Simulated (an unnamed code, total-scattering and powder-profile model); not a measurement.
## What does this PDF say?

The sample is crystalline ZnFe2As2. G(r) = 4πr[ρ(r) − ρ₀] is calculated in real space: each pair gives a Gaussian of variance (Ui + Uj)(1 − δ₂/r² + Qbroad²r²) and weight bi bj/⟨b⟩², damped by exp(−(Qdamp r)²/2) and cut at Qmax. Settings: neutron weights, Uiso As 0.0102, Zn 0.0109, Fe 0.011 Å², Qmax 30 Å⁻¹, Qdamp 0.006 Å⁻¹, Qbroad 0.02 Å⁻¹, δ₂ 1 Å², r up to 10.0 Å.

r in Å, G in Å⁻²: 1.00 -0.9, 1.20 -1.0, 1.40 -1.2, 1.60 -1.4, 1.80 -1.6, 2.00 -1.2, 2.20 2.3, 2.40 1.1, 2.60 -1.1, 2.80 1.2, 3.00 3.0, 3.20 -0.1, 3.40 -1.9, 3.60 -1.9, 3.80 -0.8, 4.00 1.8, 4.20 -1.7, 4.40 -1.1, 4.60 1.7, 4.80 -1.0, 5.00 -0.5, 5.20 -0.1, 5.40 1.7, 5.60 2.0, 5.80 -0.6, 6.00 1.1, 6.20 1.6, 6.40 0.1, 6.60 -2.5, 6.80 -3.4, 7.00 -1.4, 7.20 2.6, 7.40 -0.2, 7.60 -0.8, 7.80 2.3, 8.00 1.2, 8.20 1.5, 8.40 0.5, 8.60 -2.3, 8.80 -1.8, 9.00 -0.1, 9.20 0.4, 9.40 -2.4, 9.60 -2.6, 9.80 -0.1, 10.00 6.9

**Question.** Assign the peaks at low r and give the coordination.

| maximum (Å) | G (Å⁻²) | heaviest pairs near it |
| --- | --- | --- |
| 2.27 | 3.0 | As–Fe 2.267 Å, 4 per As on average |
| 2.99 | 3.0 | Zn–Fe 3.033 Å, 8 per Zn on average; As–Zn 3.049 Å, 4 per As on average |
| 3.98 | 1.9 | As–Fe 4.015 Å, 4 per As on average; Fe–Fe 3.966 Å, 4 per Fe on average; As–As 3.966 Å, 4 per As on average |

Weights bi bj/⟨b⟩² an atom pair: As–As 0.76, As–Zn 0.66, As–Fe 1.09, Zn–Zn 0.57, Zn–Fe 0.94, Fe–Fe 1.57.

Further pairs under 3.3 Å, not among the heaviest above: As–As 2.391 Å, 1 per As; Fe–Fe 2.805 Å, 4 per Fe.

Some elements scatter nearly alike (As and Zn), so their split among the neighbours comes from the model, not from G(r).

Below the shortest distance G follows −4πρ₀r with ρ₀ = 0.0692 Å⁻³, a slope of -0.870 Å⁻³. The cut at Qmax adds ripples of period 2π/Qmax = 0.21 Å.

The structure:

Space group I4/mmm (no. 139), a = 3.9664 Å, c = 9.1794 Å.

```
site  atom    x    y       z
  4e    As  1/2  1/2  0.1303
  2a    Zn    0    0       0
  4d    Fe    0  1/2     1/4
```

A made-up structure: cell and coordinates come from a PBEsol relaxation of a made-up starting structure.

Run time: 3.2 min on 4 threads of Arm Neoverse V2, shared host (unnamed code, cell relaxation, PBEsol, spin-polarised, ZnFe2As2, 5 atoms, k-mesh 11×11×11, cutoff 420 eV).

[Logs are printed without paths, hosts, clocks, repeated set-up lines and the standing remarks that a program may print on its own settings, such as how far it seeks lower states.]

[A formula made up here can match a known compound.]
